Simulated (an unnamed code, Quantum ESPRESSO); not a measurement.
## Equation of state of cubic perovskite SrHfO3

How stiff is cubic perovskite SrHfO3 under hydrostatic load? Each row relaxes cell and atoms at a set pressure. The symmetry of the cell is held, so distortions that would lower it, which this phase may prefer, aren't tested. The phase is followed to these pressures whether or not it stays the stable one.

Calculated with Quantum ESPRESSO 7.5, PBEsol, GBRV 1.5 ultrasoft potentials, cutoff 680 eV, Fermi–Dirac smearing 0.02 eV, k-mesh 7×7×7, no spin polarisation, no spin-orbit coupling.

Reference cell, relaxed at zero pressure with PBEsol (Pm-3m): a = 4.0997 Å, b = 4.0997 Å, c = 4.0997 Å, α = 90.00°, β = 90.00°, γ = 90.00°.

```
atom       x       y       z
  Hf  0.5000  0.5000  0.5000
  Sr  0.0000  0.0000  0.0000
   O  0.5000  0.5000  0.0000
   O  0.5000  0.0000  0.5000
   O  0.0000  0.5000  0.5000
```

| V (Å³/atom) | V/V0 | P (GPa) | E − E0 (meV/atom) |
| --- | --- | --- | --- |
| 13.4149 | 0.9734 | 5.000 | 6.0 |
| 13.0956 | 0.9503 | 9.981 | 21.3 |
| 12.8108 | 0.9296 | 14.984 | 43.8 |
| 12.5557 | 0.9111 | 19.969 | 72.0 |
| 12.1116 | 0.8789 | 29.951 | 141.4 |

V0 = 13.7811 Å³ an atom, where the residual pressure P0 is −0.006 GPa. **Question.** Fit the Birch–Murnaghan law and give the pressure and the energy at V = 14.1177 Å³ an atom, a row left out above.

With the Eulerian strain f = ½[(V0/V)^(2/3) − 1] and F = (P − P0)/[3f(1 + 2f)^(5/2)], the third-order law is the line F = B0 + (3/2) B0 (B′ − 4) f.

| f | F (GPa) |
| --- | --- |
| 0.04495 | 179.13 |
| 0.03202 | 178.02 |
| 0.02494 | 177.40 |
| 0.01730 | 176.74 |
| 0.00906 | 176.13 |

A straight line through the 5 rows: the means are 0.02565 for f and 177.48 for F, Σ(Δx)² = 0.0007585 and ΣΔxΔy = 0.06392, so the slope is 0.06392/0.0007585 = 84.265 and the intercept 177.48 − (84.265)(0.02565) = 175.32.

Hence B0 = 175.3 GPa and B′ = 4 + (84.3)/(1.5 × 175.3) = 4.32. For the withheld volume f = −0.00798, F = 174.65 GPa and P = −4.02 GPa, an extrapolation past the fitted rows. The run itself gives −4.00 GPa, so the estimate misses by 0.02 GPa, more than the largest misfit of the fitted rows (0.00 GPa).

Integrating the same law gives E − E0 = (9/2) B0 V0 f²[1 + (B′ − 4) f] + P0(V0 − V), with 1 GPa Å³ = 6.2415 meV: 4.3 meV an atom. The run itself gives 3.9 meV, so the estimate misses by 0.4 meV; the fitted rows themselves lie up to 2.4 meV off the law.

The same fit over all rows at other levels or in other programs gives B0 = 171 GPa with PBEsol (unnamed code).

Wall times in the study that this comes from, which may hold more runs than are used here (PBEsol, SrHfO3, 5 atoms, k-mesh 7×7×7), on shared hosts:

| program | run | cutoff | hardware | runs | wall time |
| --- | --- | --- | --- | --- | --- |
| unnamed code | cell relaxation | 600 eV | 4 threads of Arm Neoverse V1 | 1 | 5.8 s |
| unnamed code | cell relaxation and bands | 600 eV | 4 threads of Arm Neoverse V1 | 7 | 6.9 to 14 s each |

[Logs are printed without paths, hosts, clocks, repeated set-up lines and the standing remarks that a program may print on its own settings, such as how far it seeks lower states.]
